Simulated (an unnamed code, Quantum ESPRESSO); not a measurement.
# CsNa (Pm-3m): zone-centre phonons, part 2 of 3

Which modes does CsNa (Pm-3m) have at the zone centre?

Quantum ESPRESSO 7.5; DFT LDA, scalar-relativistic, plane waves, JTH PAW pseudopotentials.

So far. Step 2 (A first look): No gap opens on this mesh, so smearing is kept; the start stands at 1.2 GPa. Step 4 (Ground state): The cell stands at -0.054 GPa, close enough for phonons. The relaxed cell has a = 4.806 Å (conventional setting).

The structure was built from a prototype and need not be the compound's stable phase.

### Step 5. Linear response at Γ

At q = 0 one unit cell holds all displacements; symmetry groups them into irreducible representations that are solved one by one. With smeared occupations no response to a homogeneous field can be asked.

ph.in reads:

```
phonons
&inputph
   prefix = 'x'
   outdir = './tmp'
   fildyn = 'g.dyn'
   tr2_ph = 1.0d-18
   alpha_mix(1) = 0.4
   nmix_ph = 8
/
0.000000000000 0.000000000000 0.000000000000
```

The run is started by

```sh
OMP_NUM_THREADS=1 mpirun -n 4 ph.x -nk 4 -in ph.in > ph.out
```

Log:

```text
[banners, grids, parts of the stress and lines that vanish by symmetry left out]
[banner, memory and clock lines left out]
Program PHONON v.7.5

     ./tmp/x.save/

     file Cs.upf: wavefunction(s)  6S 0P 5D 0D renormalized
     file Na.upf: wavefunction(s)  2S 3S 2P 3P renormalized

     IMPORTANT: XC functional enforced from input :
     Exchange-correlation= PW
                           (   1   4   0   0   0   0   0)
     Any further DFT definition will be discarded
     Please, verify this is what you really want

     G-vector sticks info

     Check: negative core charge=   -0.000014
     Reading collected, re-writing distributed wavefunctions in ./tmp/

     Number and degeneracy of irreps per q-point
       N         xq(1)         xq(2)         xq(3)   N irreps
       1   0.000000000   0.000000000   0.000000000       2
        3   3

     Calculation of q =    0.0000000   0.0000000   0.0000000

     phonons

     bravais-lattice index     =            1
     lattice parameter (alat)  =       9.0816  a.u.
     unit-cell volume          =     749.0001 (a.u.)^3
     number of atoms/cell      =            2
     number of atomic types    =            2
     kinetic-energy cut-off    =      50.0000  Ry
     charge density cut-off    =     250.0000  Ry
     convergence threshold     =      1.0E-18
     beta                      =       0.4000
     number of iterations used =            8
     Exchange-correlation= PW
                           (   1   4   0   0   0   0   0)

     celldm(1)=    9.08156  celldm(2)=    0.00000  celldm(3)=    0.00000
     celldm(4)=    0.00000  celldm(5)=    0.00000  celldm(6)=    0.00000

     crystal axes: (cart. coord. in units of alat)
               a(1) = (  1.0000  0.0000  0.0000 )
               a(2) = (  0.0000  1.0000  0.0000 )
               a(3) = (  0.0000  0.0000  1.0000 )

     reciprocal axes: (cart. coord. in units 2 pi/alat)
               b(1) = (  1.0000  0.0000  0.0000 )
               b(2) = (  0.0000  1.0000  0.0000 )
               b(3) = (  0.0000  0.0000  1.0000 )

     Atoms inside the unit cell:

     Cartesian axes

     site n.  atom      mass           positions (alat units)
        1  Cs    132.9055   tau(    1) = (    0.00000    0.00000    0.00000  )
        2  Na     22.9898   tau(    2) = (    0.50000    0.50000    0.50000  )

     Computing dynamical matrix for
                    q = (   0.0000000   0.0000000   0.0000000 )

     49 Sym.Ops. (with q -> -q+G )

     G cutoff =  522.2777  (  50061 G-vectors)     FFT grid: ( 45, 45, 45)
     G cutoff =  417.8222  (  35729 G-vectors)  smooth grid: ( 45, 45, 45)

     number of k points=    35  Marzari-Vanderbilt smearing, width (Ry)=  0.0200
                       cart. coord. in units 2pi/alat
        k(    1) = (   0.0000000   0.0000000   0.0000000), wk =   0.0039062
        k(    2) = (   0.0000000   0.0000000   0.1250000), wk =   0.0234375
        k(    3) = (   0.0000000   0.0000000   0.2500000), wk =   0.0234375
        [... further k-points left out ...]

     PseudoPot. # 1 for Cs read from file:
     ./pseudo/Cs.upf
     Pseudo is Projector augmented-wave + core cor, Zval =  9.0
     Shape of augmentation charge: SINC**2
     Using radial grid of 1098 points,  6 beta functions with:
                l(1) =   0
                l(2) =   0
                l(3) =   1
                l(4) =   1
                l(5) =   2
                l(6) =   2
     Q(r) pseudized with 0 coefficients

     PseudoPot. # 2 for Na read from file:
     ./pseudo/Na.upf
     Pseudo is Projector augmented-wave + core cor, Zval =  9.0
     Shape of augmentation charge: SINC**2
     Using radial grid of  969 points,  4 beta functions with:
                l(1) =   0
                l(2) =   0
                l(3) =   1
                l(4) =   1
     Q(r) pseudized with 0 coefficients

     Mode symmetry, O_h (m-3m)  point group:

     Atomic displacements:
     There are    2 irreducible representations

     Representation     1      3 modes -  To be done

     Representation     2      3 modes -  To be done

     Alpha used in Ewald sum =   2.5000

     Representation #   1 modes #   1   2   3

     Self-consistent Calculation
      iter #   1   av.it.:   4.9
      thresh= 1.000E-02 alpha_mix =  0.400 |ddv_scf|^2 =  5.155E-07
      iter #   2   av.it.:   9.3
      thresh= 7.180E-05 alpha_mix =  0.400 |ddv_scf|^2 =  8.242E-08
      iter #   3   av.it.:   9.5
      thresh= 2.871E-05 alpha_mix =  0.400 |ddv_scf|^2 =  3.939E-09
      iter #   4   av.it.:  10.2
      thresh= 6.276E-06 alpha_mix =  0.400 |ddv_scf|^2 =  1.603E-10
      iter #   5   av.it.:  10.5
      thresh= 1.266E-06 alpha_mix =  0.400 |ddv_scf|^2 =  1.278E-12
      iter #   6   av.it.:   9.7
      thresh= 1.130E-07 alpha_mix =  0.400 |ddv_scf|^2 =  2.638E-13
      iter #   7   av.it.:  10.4
      thresh= 5.136E-08 alpha_mix =  0.400 |ddv_scf|^2 =  2.634E-15
      iter #   8   av.it.:   9.9
      thresh= 5.132E-09 alpha_mix =  0.400 |ddv_scf|^2 =  5.730E-18
      iter #   9   av.it.:   9.7
      thresh= 2.394E-10 alpha_mix =  0.400 |ddv_scf|^2 =  1.212E-18
      iter #  10   av.it.:  10.1
      thresh= 1.101E-10 alpha_mix =  0.400 |ddv_scf|^2 =  5.831E-21

     End of self-consistent calculation

     Convergence has been achieved

     Representation #   2 modes #   4   5   6

     Self-consistent Calculation
      iter #   1   av.it.:   4.3
      thresh= 1.000E-02 alpha_mix =  0.400 |ddv_scf|^2 =  1.432E-07
      iter #   2   av.it.:   9.0
      thresh= 3.784E-05 alpha_mix =  0.400 |ddv_scf|^2 =  7.852E-09
      iter #   3   av.it.:   9.1
      thresh= 8.861E-06 alpha_mix =  0.400 |ddv_scf|^2 =  5.270E-10
      iter #   4   av.it.:  10.2
      thresh= 2.296E-06 alpha_mix =  0.400 |ddv_scf|^2 =  1.035E-11
      iter #   5   av.it.:   9.6
      thresh= 3.218E-07 alpha_mix =  0.400 |ddv_scf|^2 =  4.445E-13
      iter #   6   av.it.:   9.5
      thresh= 6.667E-08 alpha_mix =  0.400 |ddv_scf|^2 =  2.174E-14
      iter #   7   av.it.:  10.6
      thresh= 1.474E-08 alpha_mix =  0.400 |ddv_scf|^2 =  1.815E-16
      iter #   8   av.it.:  10.4
      thresh= 1.347E-09 alpha_mix =  0.400 |ddv_scf|^2 =  5.148E-18
      iter #   9   av.it.:  10.4
      thresh= 2.269E-10 alpha_mix =  0.400 |ddv_scf|^2 =  1.638E-19

     End of self-consistent calculation

     Convergence has been achieved

     Number of q in the star =    1
     List of q in the star:
          1   0.000000000   0.000000000   0.000000000

     Diagonalizing the dynamical matrix

     q = (    0.000000000   0.000000000   0.000000000 )

 **************************************************************************
     freq (    1) =      -0.103740 [THz] =      -3.460395 [cm-1]
     freq (    2) =      -0.103740 [THz] =      -3.460395 [cm-1]
     freq (    3) =      -0.103740 [THz] =      -3.460395 [cm-1]
     freq (    4) =       2.820679 [THz] =      94.087733 [cm-1]
     freq (    5) =       2.820679 [THz] =      94.087733 [cm-1]
     freq (    6) =       2.820679 [THz] =      94.087733 [cm-1]
 **************************************************************************

     Mode symmetry, O_h (m-3m)  point group:

     freq (   1-   3) =         -3.5  [cm-1]   --> T_1u G_15  G_4- I
     freq (   4-   6) =         94.1  [cm-1]   --> T_1u G_15  G_4- I
```

Read from the output:

```yaml
largest_acoustic_frequency_at_the_zone_centre_before_the_sum_rule: -3.46 cm⁻¹
highest_optical_zone_centre_mode_no_lo_to_term: 94.09 cm⁻¹
lowest_optical_zone_centre_mode: 94.09 cm⁻¹
```

The acoustic modes at Γ come out as far as 3.5 cm⁻¹ from zero, where they should vanish, a small numerical error.

### Step 6. Zone-centre analysis

A rigid shift of the crystal must cost nothing, but grids and finite bases break this; the acoustic sum rule is imposed before the matrix is diagonalised again.

dynmat.in reads:

```
&input
   fildyn = 'g.dyn'
   asr = 'simple'
   fileig = 'dynmat.eig'
/
```

The run is started by

```sh
dynmat.x -in dynmat.in > dynmat.out
```

Log:

```text
[banner, memory and clock lines left out]
Program DYNMAT v.7.5

     Reading Dynamical Matrix from file g.dyn
     ...Force constants read
     ...epsilon and Z* not read (not found on file)
     A direction for q was not specified:TO-LO splitting will be absent

     Polarizability (A^3 units)
     multiply by 1.000000 for Clausius-Mossotti correction
         0.000000    0.000000    0.000000
         0.000000    0.000000    0.000000
         0.000000    0.000000    0.000000

     IR activities are in (D/A)^2/amu units

# mode   [cm-1]    [THz]      IR
    1      0.00    0.0000    0.0000
    2      0.00    0.0000    0.0000
    3      0.00    0.0000    0.0000
    4     92.06    2.7599    0.0000
    5     92.06    2.7599    0.0000
    6     92.06    2.7599    0.0000
```

Read from the output:

* highest optical zone-centre mode (no LO-TO term): 92.06 cm⁻¹
* lowest optical zone-centre mode: 92.06 cm⁻¹

Unit eigenvectors of the mass-weighted matrix after the sum rule; no LO-TO term. The modes at Γ (shares of kinetic energy by element, %):

```
mode  frequency (cm⁻¹)  symmetry  Cs %  Na %
   1               0.0  acoustic    85    15
   2               0.0  acoustic    85    15
   3               0.0  acoustic    85    15
   4              92.1       T1u    15    85
   5              92.1       T1u    15    85
   6              92.1       T1u    15    85
```

Displacements in mode 5 (92.1 cm⁻¹), the largest set to 1:
```
Cs1  0.00  0.00 -0.17
Na2  0.00  0.00  1.00
```

The rule also moves an optical mode by 2.0 cm⁻¹.

### Step 7. Sum rules set otherwise: a sum rule for molecules or wires on a crystal

This rule also removes rotations, which suits molecules and not a crystal; it is tried to see the harm.

dynmat.in reads:

```
&input
   fildyn = 'g.dyn'
   asr = 'zero-dim'
   fileig = 'dynmat.eig'
/
```

The run is started by

```sh
dynmat.x -in dynmat.in > dynmat.out
```

Log:

```text
[banner, memory and clock lines left out]
Program DYNMAT v.7.5

     Reading Dynamical Matrix from file g.dyn
     ...Force constants read
     ...epsilon and Z* not read (not found on file)
     Acoustic Sum Rule: || Z*(ASR) - Z*(orig)|| =    0.000000E+00
     Acoustic Sum Rule: ||dyn(ASR) - dyn(orig)||=    3.555208E-02
     A direction for q was not specified:TO-LO splitting will be absent

     Polarizability (A^3 units)
     multiply by 1.000000 for Clausius-Mossotti correction
         0.000000    0.000000    0.000000
         0.000000    0.000000    0.000000
         0.000000    0.000000    0.000000

     IR activities are in (D/A)^2/amu units

# mode   [cm-1]    [THz]      IR
    1     -0.00   -0.0000    0.0000
    2     -0.00   -0.0000    0.0000
    3      0.00    0.0000    0.0000
    4      0.00    0.0000    0.0000
    5      0.00    0.0000    0.0000
    6     91.97    2.7573    0.0000
```

The program raised no error, yet the settings are not those of a careful run.

The fault: a sum rule for molecules or wires on a crystal; 2 optical modes are projected out to zero frequency, as if they were rotations.

For a crystal the rule has to be 'simple' or 'crystal'.

Zone-centre frequencies as printed; negative means imaginary. Modes:

```
mode  frequency (cm⁻¹)
   1                 0
   2                 0
   3                 0
   4                 0
   5                 0
   6             91.97
```

### Step 8. Sum rules set otherwise (asr no)

Without the rule the raw error of the acoustic modes shows.

dynmat.in reads:

```
&input
   fildyn = 'g.dyn'
   asr = 'no'
   fileig = 'dynmat.eig'
/
```

The run is started by

```sh
dynmat.x -in dynmat.in > dynmat.out
```

Log:

```text
[banner, memory and clock lines left out]
Program DYNMAT v.7.5

     Reading Dynamical Matrix from file g.dyn
     ...Force constants read
     ...epsilon and Z* not read (not found on file)
     A direction for q was not specified:TO-LO splitting will be absent

     Polarizability (A^3 units)
     multiply by 1.000000 for Clausius-Mossotti correction
         0.000000    0.000000    0.000000
         0.000000    0.000000    0.000000
         0.000000    0.000000    0.000000

     IR activities are in (D/A)^2/amu units

# mode   [cm-1]    [THz]      IR
    1     -3.46   -0.1037    0.0000
    2     -3.46   -0.1037    0.0000
    3     -3.46   -0.1037    0.0000
    4     94.09    2.8207    0.0000
    5     94.09    2.8207    0.0000
    6     94.09    2.8207    0.0000
```

This step gave:

- highest optical zone-centre mode (no LO-TO term): 94.09 cm⁻¹
- lowest optical zone-centre mode: 94.09 cm⁻¹

Zone-centre frequencies as printed; negative means imaginary. Modes:

```
mode  frequency (cm⁻¹)
   1             -3.46
   2             -3.46
   3             -3.46
   4             94.09
   5             94.09
   6             94.09
```

Against the first rule no mode moves by more than 3.5 cm⁻¹.

(Continued in part 3 of 3.)

[Host names and launcher messages were left out of these logs when they were recorded.]

[Logs are printed without paths, hosts, clocks, repeated set-up lines and the standing remarks that a program may print on its own settings, such as how far it seeks lower states.]

[Hosts, paths, dates, database ids (printed as entryN), source tags and the programs' standing remarks are cut or masked in the printed files.]
